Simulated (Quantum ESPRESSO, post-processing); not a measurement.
# 1T-SnS2, layer by layer, part 4 of 7

Wanted: polarisability and band edges of 1T-SnS2, layer by layer.

Quantum ESPRESSO 7.5; plane-wave DFT, PBE, GBRV ultrasoft pseudopotentials.

So far. Step 3 (SCF with pw.x, 1 layer: no field): The run needed 12 iterations to bring the estimated error under 1e-09 Ry; the largest force on any atom, held or free, is 0.08 eV/Å. Step 7 (Potential by pp.x, 1 layer): The slope in the vacuum is 0.100 eV/Å for an applied 0.10 V/Å, as it should be.

## (8) Band structure, 1 layer: no field

The density is frozen and the levels are solved along a path.

Contents of n1.f0.bands.in:

```
&control
  prefix = 'n1.f0.bands'
  outdir = './out'
  pseudo_dir = './pseudo'
  calculation = 'bands'
  tefield = .true.
  dipfield = .true.
/
&system
  ibrav = 0
  nat = 3
  ntyp = 2
  ecutwfc = 40
  ecutrho = 200
  occupations = 'smearing'
  smearing = 'fd'
  degauss = 0.004
  edir = 3
  emaxpos = 0.97
  eopreg = 0.04
  eamp = 0.0
  nbnd = 17
/
&electrons
  conv_thr = 1e-07
  mixing_beta = 0.4
  electron_maxstep = 120
  mixing_mode = 'local-TF'
/
ATOMIC_SPECIES
  S   32.0600  s_pbe_v1.4.uspp.F.UPF
  Sn  118.7100  sn_pbe_v1.4.uspp.F.UPF
CELL_PARAMETERS angstrom
  3.64502380400000 0.00000000000000 0.00000000000000
  -1.82251190200000 3.15668321200000 0.00000000000000
  0.00000000000000 0.00000000000000 18.81516684300000
ATOMIC_POSITIONS crystal
  S   0.666666666700 0.333333333300 0.420791811200
  Sn  0.000000000000 0.000000000000 0.500000000000
  S   0.333333333300 0.666666666700 0.579208188800
K_POINTS crystal_b
4
  0.0000000000 0.0000000000 0.0000000000 12
  0.5000000000 0.0000000000 0.0000000000 12
  0.3333333333 0.3333333333 0.0000000000 12
  0.0000000000 0.0000000000 0.0000000000 1
```

Command:

```sh
> cp -r out/n1.f0.save out/n1.f0.bands.save
> cp out/n1.f0.xml out/n1.f0.bands.xml
> OMP_NUM_THREADS=1 mpirun -n 4 pw.x -nk 4 -in n1.f0.bands.in > n1.f0.bands.out
```

The program printed:

```text
[banner, memory and clock lines left out]
Program PWSCF v.7.5 starts

          URL

     Presently no symmetry can be used with electric field

     Atomic positions and unit cell read from directory:
     ./out/n1.f0.bands.save/

     G-vector sticks info

     bravais-lattice index     =            0
     lattice parameter (alat)  =       6.8881  a.u.
     unit-cell volume          =    1460.9523 (a.u.)^3
     number of atoms/cell      =            3
     number of atomic types    =            2
     number of electrons       =        26.00
     number of Kohn-Sham states=           17
     kinetic-energy cutoff     =      40.0000  Ry
     charge density cutoff     =     200.0000  Ry
     Exchange-correlation=  SLA  PW   PBX  PBC
                           (   1   4   3   4   0   0   0)

     celldm(1)=   6.888097  celldm(2)=   0.000000  celldm(3)=   0.000000
     celldm(4)=   0.000000  celldm(5)=   0.000000  celldm(6)=   0.000000

     crystal axes: (cart. coord. in units of alat)
               a(1) = (   1.000000   0.000000   0.000000 )
               a(2) = (  -0.500000   0.866025   0.000000 )
               a(3) = (   0.000000   0.000000   5.161878 )

     reciprocal axes: (cart. coord. in units 2 pi/alat)
               b(1) = (  1.000000  0.577350 -0.000000 )
               b(2) = (  0.000000  1.154701  0.000000 )
               b(3) = (  0.000000 -0.000000  0.193728 )

     PseudoPot. # 1 for S  read from file:
     ./pseudo/s_pbe_v1.4.uspp.F.UPF
     Pseudo is Ultrasoft + core correction, Zval =  6.0
     Generated by new atomic code, or converted to UPF format
     Using radial grid of  907 points,  6 beta functions with:
                l(1) =   0
                l(2) =   0
                l(3) =   1
                l(4) =   1
                l(5) =   2
                l(6) =   2
     Q(r) pseudized with  8 coefficients,  rinner =    1.300   1.300   1.300
                                                       1.300   1.300

     PseudoPot. # 2 for Sn read from file:
     ./pseudo/sn_pbe_v1.4.uspp.F.UPF
     Pseudo is Ultrasoft + core correction, Zval = 14.0
     Generated by new atomic code, or converted to UPF format
     Using radial grid of  891 points,  6 beta functions with:
                l(1) =   0
                l(2) =   0
                l(3) =   1
                l(4) =   1
                l(5) =   2
                l(6) =   2
     Q(r) pseudized with  8 coefficients,  rinner =    1.350   1.350   1.350
                                                       1.350   1.350

     atomic species   valence    mass     pseudopotential
     S                 6.00    32.06000     S ( 1.00)
     Sn               14.00   118.71000     Sn( 1.00)

     No symmetry found

   Cartesian axes

     site n.     atom                  positions (alat units)
         1        S      tau(   1) = (   0.5000000   0.2886751   2.1720758  )
         2        Sn     tau(   2) = (   0.0000000   0.0000000   2.5809388  )
         3        S      tau(   3) = (  -0.0000000   0.5773503   2.9898018  )

     number of k points=    37  Fermi-Dirac smearing, width (Ry)=  0.0040
                       cart. coord. in units 2pi/alat
        k(    1) = (   0.0000000   0.0000000   0.0000000), wk =   0.0540541
        k(    2) = (   0.0416667   0.0240563   0.0000000), wk =   0.0540541
        k(    3) = (   0.0833333   0.0481125   0.0000000), wk =   0.0540541
        k(    4) = (   0.1250000   0.0721688   0.0000000), wk =   0.0540541
        k(    5) = (   0.1666667   0.0962250   0.0000000), wk =   0.0540541
        k(    6) = (   0.2083333   0.1202813   0.0000000), wk =   0.0540541
        k(    7) = (   0.2500000   0.1443376   0.0000000), wk =   0.0540541
        k(    8) = (   0.2916667   0.1683938   0.0000000), wk =   0.0540541
        k(    9) = (   0.3333333   0.1924501   0.0000000), wk =   0.0540541
        k(   10) = (   0.3750000   0.2165064   0.0000000), wk =   0.0540541
        k(   11) = (   0.4166667   0.2405626   0.0000000), wk =   0.0540541
        k(   12) = (   0.4583333   0.2646189   0.0000000), wk =   0.0540541
        k(   13) = (   0.5000000   0.2886751   0.0000000), wk =   0.0540541
        k(   14) = (   0.4861111   0.3127314   0.0000000), wk =   0.0540541
        k(   15) = (   0.4722222   0.3367877   0.0000000), wk =   0.0540541
        k(   16) = (   0.4583333   0.3608439   0.0000000), wk =   0.0540541
        k(   17) = (   0.4444444   0.3849002   0.0000000), wk =   0.0540541
        k(   18) = (   0.4305556   0.4089564   0.0000000), wk =   0.0540541
        k(   19) = (   0.4166667   0.4330127   0.0000000), wk =   0.0540541
        k(   20) = (   0.4027778   0.4570690   0.0000000), wk =   0.0540541
        k(   21) = (   0.3888889   0.4811252   0.0000000), wk =   0.0540541
        k(   22) = (   0.3750000   0.5051815   0.0000000), wk =   0.0540541
        k(   23) = (   0.3611111   0.5292377   0.0000000), wk =   0.0540541
        k(   24) = (   0.3472222   0.5532940   0.0000000), wk =   0.0540541
        k(   25) = (   0.3333333   0.5773503   0.0000000), wk =   0.0540541
        k(   26) = (   0.3055556   0.5292377   0.0000000), wk =   0.0540541
        k(   27) = (   0.2777778   0.4811252   0.0000000), wk =   0.0540541
        k(   28) = (   0.2500000   0.4330127   0.0000000), wk =   0.0540541
        k(   29) = (   0.2222222   0.3849002   0.0000000), wk =   0.0540541
        k(   30) = (   0.1944444   0.3367877   0.0000000), wk =   0.0540541
        k(   31) = (   0.1666667   0.2886751   0.0000000), wk =   0.0540541
        k(   32) = (   0.1388889   0.2405626   0.0000000), wk =   0.0540541
        k(   33) = (   0.1111111   0.1924501   0.0000000), wk =   0.0540541
        k(   34) = (   0.0833333   0.1443376   0.0000000), wk =   0.0540541
        k(   35) = (   0.0555556   0.0962250   0.0000000), wk =   0.0540541
        k(   36) = (   0.0277778   0.0481125   0.0000000), wk =   0.0540541
        k(   37) = (   0.0000000   0.0000000   0.0000000), wk =   0.0540541

     Dense  grid:    69821 G-vectors     FFT dimensions: (  32,  32, 162)

     Smooth grid:    49847 G-vectors     FFT dimensions: (  27,  27, 144)

     The potential is recalculated from file :
     ./out/n1.f0.bands.save/charge-density

     negative rho (up, down):  4.714E-05 0.000E+00

     Adding external electric field

     Computed dipole along edir(3) :
        Dipole               -0.0000 Ry au,         -0.0001 Debye
        Dipole field         -0.0000 Ry au,

        Potential amp.        0.0000 Ry
        Total length         34.1333 bohr

     Starting wfcs are   17 randomized atomic wfcs

     Band Structure Calculation
     Davidson diagonalization with overlap

[...]
-3.5447  -3.2345  -3.1337  -2.7663  -2.6640  -0.0365   1.4148   2.8239
     2.9302

          k = 0.0833 0.0481 0.0000 (  6172 PWs)   bands (ev):

   -23.4248 -23.4164 -23.3729 -23.3539 -23.3507 -16.0296 -14.3051  -7.6160
    -3.6652  -3.4999  -3.2937  -2.9960  -2.6243   0.1692   1.7010   2.7207
     3.0564

          k = 0.1250 0.0722 0.0000 (  6204 PWs)   bands (ev):

   -23.4297 -23.4112 -23.3692 -23.3573 -23.3506 -15.9337 -14.2358  -7.6426
    -4.1739  -3.4966  -3.4713  -3.3244  -2.6056   0.3479   1.9716   2.7712
     3.2426

          k = 0.1667 0.0962 0.0000 (  6216 PWs)   bands (ev):

   -23.4367 -23.4048 -23.3664 -23.3592 -23.3500 -15.8012 -14.1447  -7.7023
    -4.7124  -3.7173  -3.7026  -3.4087  -2.6133   0.3783   2.1169   3.0697
     3.4565

          k = 0.2083 0.1203 0.0000 (  6216 PWs)   bands (ev):

   -23.4454 -23.3981 -23.3694 -23.3546 -23.3486 -15.6345 -14.0378  -7.8171
    -5.2196  -4.0549  -3.9398  -3.3495  -2.6424   0.2393   2.2372   3.3981
     3.6617

          k = 0.2500 0.1443 0.0000 (  6210 PWs)   bands (ev):

   -23.4552 -23.3922 -23.3742 -23.3476 -23.3457 -15.4371 -13.9239  -8.0060
    -5.6637  -4.3544  -4.1521  -3.2883  -2.6852  -0.0000   2.3319   3.5735
     3.8275

          k = 0.2917 0.1684 0.0000 (  6252 PWs)   bands (ev):

   -23.4654 -23.3879 -23.3789 -23.3412 -23.3404 -15.2142 -13.8139  -8.2676
    -6.0376  -4.5713  -4.3450  -3.2338  -2.7342  -0.2705   2.3641   3.5933
     3.9386

          k = 0.3333 0.1925 0.0000 (  6246 PWs)   bands (ev):

   -23.4750 -23.3852 -23.3832 -23.3356 -23.3335 -14.9740 -13.7216  -8.5712
    -6.3517  -4.6954  -4.5113  -3.1932  -2.7828  -0.5294   2.3384   3.5453
     3.9983

          k = 0.3750 0.2165 0.0000 (  6268 PWs)   bands (ev):

   -23.4835 -23.3867 -23.3839 -23.3299 -23.3276 -14.7287 -13.6615  -8.8696
    -6.6132  -4.7403  -4.6458  -3.1713  -2.8258  -0.7507   2.2832   3.4975
     4.0213

          k = 0.4167 0.2406 0.0000 (  6256 PWs)   bands (ev):

   -23.4900 -23.3893 -23.3834 -23.3250 -23.3231 -14.4977 -13.6441  -9.1172
    -6.8157  -4.7445  -4.7360  -3.1672  -2.8591  -0.9176   2.2256   3.4895
     4.0109

          k = 0.4583 0.2646 0.0000 (  6250 PWs)   bands (ev):

   -23.4942 -23.3909 -23.3832 -23.3217 -23.3202 -14.3149 -13.6642  -9.2797
    -6.9456  -4.8047  -4.7156  -3.1727  -2.8802  -1.0204   2.1841   3.5392
     3.8117

          k = 0.5000 0.2887 0.0000 (  6250 PWs)   bands (ev):

   -23.4956 -23.3915 -23.3832 -23.3206 -23.3192 -14.2392 -13.6831  -9.3361
    -6.9905  -4.8249  -4.7055  -3.1764  -2.8874  -1.0550   2.1691   3.6407
     3.6581

          k = 0.4861 0.3127 0.0000 (  6254 PWs)   bands (ev):

   -23.4950 -23.3912 -23.3837 -23.3210 -23.3193 -14.2345 -13.6813  -9.3372
    -6.9835  -4.8616  -4.7103  -3.1723  -2.9119  -1.0209   2.2096   3.6587
     3.6652

          k = 0.4722 0.3368 0.0000 (  6260 PWs)   bands (ev):

   -23.4933 -23.3902 -23.3853 -23.3220 -23.3195 -14.2202 -13.6762  -9.3407
    -6.9624  -4.9644  -4.7260  -3.1620  -2.9803  -0.9250   2.3261   3.6871
     3.7121

          k = 0.4583 0.3608 0.0000 (  6261 PWs)   bands (ev):

   -23.4904 -23.3886 -23.3879 -23.3236 -23.3198 -14.1968 -13.6682  -9.3471
    -6.9275  -5.1152  -4.7560  -3.1501  -3.0793  -0.7839   2.5043   3.7259
     3.7823

          k = 0.4444 0.3849 0.0000 (  6259 PWs)   bands (ev):

   -23.4866 -23.3914 -23.3863 -23.3259 -23.3202 -14.1648 -13.6582  -9.3570
    -6.8789  -5.2935  -4.8058  -3.1906  -3.1402  -0.6189   2.7229   3.7242
     3.7864

          k = 0.4306 0.4090 0.0000 (  6257 PWs)   bands (ev):

   -23.4819 -23.3958 -23.3835 -23.3286 -23.3207 -14.1248 -13.6474  -9.3712
    -6.8171  -5.4806  -4.8816  -3.2952  -3.1349  -0.4515   2.9534   3.6220
     3.8780

          k = 0.4167 0.4330 0.0000 (  6259 PWs)   bands (ev):

   -23.4765 -23.4010 -23.3801 -23.3318 -23.3213 -14.0778 -13.6374  -9.3903
    -6.7426  -5.6616  -4.9873  -3.3777  -3.1354  -0.2995   3.1621   3.5279
     4.0144

          k = 0.4028 0.4571 0.0000 (  6241 PWs)   bands (ev):

   -23.4706 -23.4067 -23.3762 -23.3353 -23.3220 -14.0250 -13.6304  -9.4141
    -6.6561  -5.8254  -5.1218  -3.4296  -3.1430  -0.1753   3.3206   3.4537
     4.2023

          k = 0.3889 0.4811 0.0000 (  6259 PWs)   bands (ev):

   -23.4643 -23.4130 -23.3720 -23.3390 -23.3227 -13.9677 -13.6286  -9.4416
    -6.5590  -5.9639  -5.2782  -3.4501  -3.1588  -0.0843   3.4051   3.4231
     4.4230

          k = 0.3750 0.5052 0.0000 (  6255 PWs)   bands (ev):

   -23.4579 -23.4195 -23.3674 -23.3429 -23.3234 -13.9076 -13.6348  -9.4706
    -6.4535  -6.0722  -5.4450  -3.4432  -3.1836  -0.0258   3.3839   3.4796
     4.6388

          k = 0.3611 0.5292 0.0000 (  6235 PWs)   bands (ev):

   -23.4514 -23.4261 -23.3628 -23.3467 -23.3241 -13.8463 -13.6518  -9.4974
    -6.3448  -6.1478  -5.6076  -3.4148  -3.2181   0.0060   3.3880   3.5001
     4.8118

          k = 0.3472 0.5533 0.0000 (  6243 PWs)   bands (ev):

   -23.4450 -23.4326 -23.3584 -23.3506 -23.3246 -13.7860 -13.6824  -9.5173
    -6.2473  -6.1908  -5.7433  -3.3709  -3.2626   0.0190   3.4133   3.4903
     4.9166

          k = 0.3333 0.5774 0.0000 (  6243 PWs)   bands (ev):

   -23.4388 -23.4388 -23.3544 -23.3544 -23.3248 -13.7289 -13.7287  -9.5250
    -6.2030  -6.2029  -5.8031  -3.3165  -3.3164   0.0217   3.4545   3.4545
     4.9490

          k = 0.3056 0.5292 0.0000 (  6247 PWs)   bands (ev):

   -23.4498 -23.4274 -23.3612 -23.3489 -23.3237 -13.8744 -13.6323  -9.4857
    -6.3295  -6.1483  -5.6195  -3.4447  -3.1939   0.0221   3.3270   3.5620
     4.8572

          k = 0.2778 0.4811 0.0000 (  6245 PWs)   bands (ev):

   -23.4579 -23.4175 -23.3669 -23.3477 -23.3212 -14.0879 -13.5734  -9.3552
    -6.4547  -6.0169  -5.2981  -3.5777  -3.0773   0.0395   3.1755   3.6650
     4.6627

          k = 0.2500 0.4330 0.0000 (  6265 PWs)   bands (ev):

   -23.4625 -23.4094 -23.3709 -23.3491 -23.3196 -14.3532 -13.5637  -9.1336
    -6.4626  -5.8465  -4.9438  -3.6767  -2.9902   0.0808   3.0575   3.7186
     4.4349

          k = 0.2222 0.3849 0.0000 (  6247 PWs)   bands (ev):

   -23.4631 -23.4034 -23.3731 -23.3515 -23.3209 -14.6463 -13.6062  -8.8414
    -6.3333  -5.6707  -4.5825  -3.6995  -2.9479   0.1413   3.0036   3.6827
     4.1977

          k = 0.1944 0.3368 0.0000 (  6249 PWs)   bands (ev):

   -23.4602 -23.3998 -23.3733 -23.3539 -23.3256 -14.9439 -13.6942  -8.5137
    -6.0694  -5.5025  -4.2333  -3.6197  -2.9534   0.2158   3.0036   3.5383
     3.9533

          k = 0.1667 0.2887 0.0000 (  6225 PWs)   bands (ev):

   -23.4545 -23.3988 -23.3718 -23.3559 -23.3331 -15.2275 -13.8135  -8.1959
    -5.6863  -5.3155  -3.9168  -3.4479  -2.9955   0.3020   2.9893   3.3037
     3.7352

          k = 0.1389 0.2406 0.0000 (  6207 PWs)   bands (ev):

   -23.4470 -23.4005 -23.3686 -23.3577 -23.3416 -15.4832 -13.9473  -7.9352
    -5.2070  -5.0560  -3.6587  -3.2273  -3.0474   0.3926   2.8506   3.0269
     3.6187

          k = 0.1111 0.1925 0.0000 (  6195 PWs)   bands (ev):

   -23.4389 -23.4044 -23.3642 -23.3610 -23.3479 -15.7017 -14.0793  -7.7597
    -4.6876  -4.6614  -3.4997  -3.0599  -3.0078   0.4558   2.5786   2.7745
     3.5474

          k = 0.0833 0.1443 0.0000 (  6193 PWs)   bands (ev):

   -23.4316 -23.4097 -23.3667 -23.3594 -23.3502 -15.8766 -14.1958  -7.6640
    -4.2223  -4.0918  -3.4638  -2.9933  -2.8280   0.4207   2.2258   2.6350
     3.3745

          k = 0.0556 0.0962 0.0000 (  6175 PWs)   bands (ev):

   -23.4258 -23.4153 -23.3718 -23.3549 -23.3507 -16.0039 -14.2863  -7.6217
    -3.7178  -3.5968  -3.4567  -2.8884  -2.7117   0.2374   1.8194   2.6673
     3.1254

          k = 0.0278 0.0481 0.0000 (  6169 PWs)   bands (ev):

   -23.4222 -23.4194 -23.3750 -23.3517 -23.3506 -16.0812 -14.3434  -7.6070
    -3.5426  -3.2737  -3.1744  -2.7682  -2.6734  -0.0089   1.4520   2.8050
     2.9461

          k = 0.0000 0.0000 0.0000 (  6161 PWs)   bands (ev):

   -23.4209 -23.4209 -23.3761 -23.3506 -23.3506 -16.1071 -14.3629  -7.6039
    -3.5516  -3.0657  -3.0657  -2.6902  -2.6902  -0.1279   1.2965   2.8855
     2.8855

     XML data file, pseudopotentials, collected wavefunctions

                                        0.00s GPU  (     491 calls)
```

It took 16 s on 4 MPI ranks of Arm Neoverse V2, shared host; peak memory 0.31 GiB; 62 s of CPU time.

This step gave:

- dipole along the normal: -2.08e-5 e·Å
- valence top, on the run's zero: -2.606 eV
- conduction bottom, on the run's zero: -1.055 eV
- gap by band count: 1.551 eV

Band numbers count within the set of bands kept for display. The electronic bands at the labelled points (eV, zero at the highest filled level of the SCF mesh; v1 is the highest filled band, c1 the lowest empty one):

```csv
point,v4,v3,v2,v1,c1,c2,c3,c4
Γ,-0.45,-0.45,-0.08,-0.08,2.49,3.91,5.50,5.50
halfway,-1.74,-1.54,-0.68,-0.07,2.61,4.95,6.19,6.44
M,-2.21,-2.09,-0.56,-0.27,1.56,4.78,6.25,6.27
halfway,-3.05,-2.37,-0.76,-0.52,2.31,5.78,6.14,6.63
K,-3.59,-3.19,-0.70,-0.70,2.63,6.07,6.07,7.56
halfway,-2.70,-1.30,-0.83,-0.38,2.92,5.60,5.92,6.35
Γ,-0.45,-0.45,-0.08,-0.08,2.49,3.91,5.50,5.50
```

The electronic bands as a text plot (rows in eV, shown from -6.9 to 5.5 only):

```
    5.2 |++++++                 ++                    +++++++++++
    4.7 |    +++++++++++++++++++                          ++
    4.2 | +++                                               ++++
    3.7 |+                                                      +
    3.2 |    ++++                                   ++++++++
    2.7 |++++    +++                ++++++++++++++++        +++++
    2.1 |           ++++         +++
    1.6 |               +++++++++
    1.1 |
    0.6 |
    0.1 |***************                                    *****
   -0.4 |****     ***********************************************
   -1.0 |*********                 ****** ***********************
   -1.5 |    **  *****                            ****    **
   -2.0 |      ** ****************              **      **
   -2.5 |        *             *******      ****    ****
   -3.0 |         **              *** ******  ********
   -3.6 |           ****             *********  ****
   -4.1 |               ***     *******     ****
   -4.6 |                  *****
   -5.1 |*********                                    ***********
   -5.6 |         ****                              **
   -6.1 |             ***                       ****
   -6.7 |                ***********************
         Γ                   M           K                      Γ
```

Along this path the valence top lies between Γ and M and the conduction bottom at M.

## (9) Polarisability from the dipole between 0 and 0.1 V/A, 1 layer

Numbers from this step:

| Quantity | Value |
| --- | --- |
| change of slope in the vacuum | 0.10000 eV/Å |
| polarisability a cell | 4.392 Å³ |
| sheet polarisability 4πα/A | 4.797 Å |

The change of the potential energy, second field less first by z:

```csv
z (Å),"change of the potential energy, second field less first (eV)"
0,-0.350
1,-0.601
2,-0.501
3,-0.401
4,-0.301
5,-0.201
6,-0.105
7,-0.0317
8,-0.00905
9,-0.00501
10,0.00622
11,0.0105
12,0.0417
13,0.123
14,0.220
15,0.320
16,0.420
17,0.520
18,0.620
```

(Part 4 of 7 ends here.)

[Logs are printed without paths, hosts, clocks, repeated set-up lines and the standing remarks that a program may print on its own settings, such as how far it seeks lower states.]

[Hosts, paths, dates, database ids (printed as entryN), source tags and the programs' standing remarks are cut or masked in the printed files.]

[Maps of the electrostatic potential energy from the unnamed code leave out the sawtooth potential of an applied field or a dipole correction, so their vacuum need not be flat; planar profiles and work functions include it.]
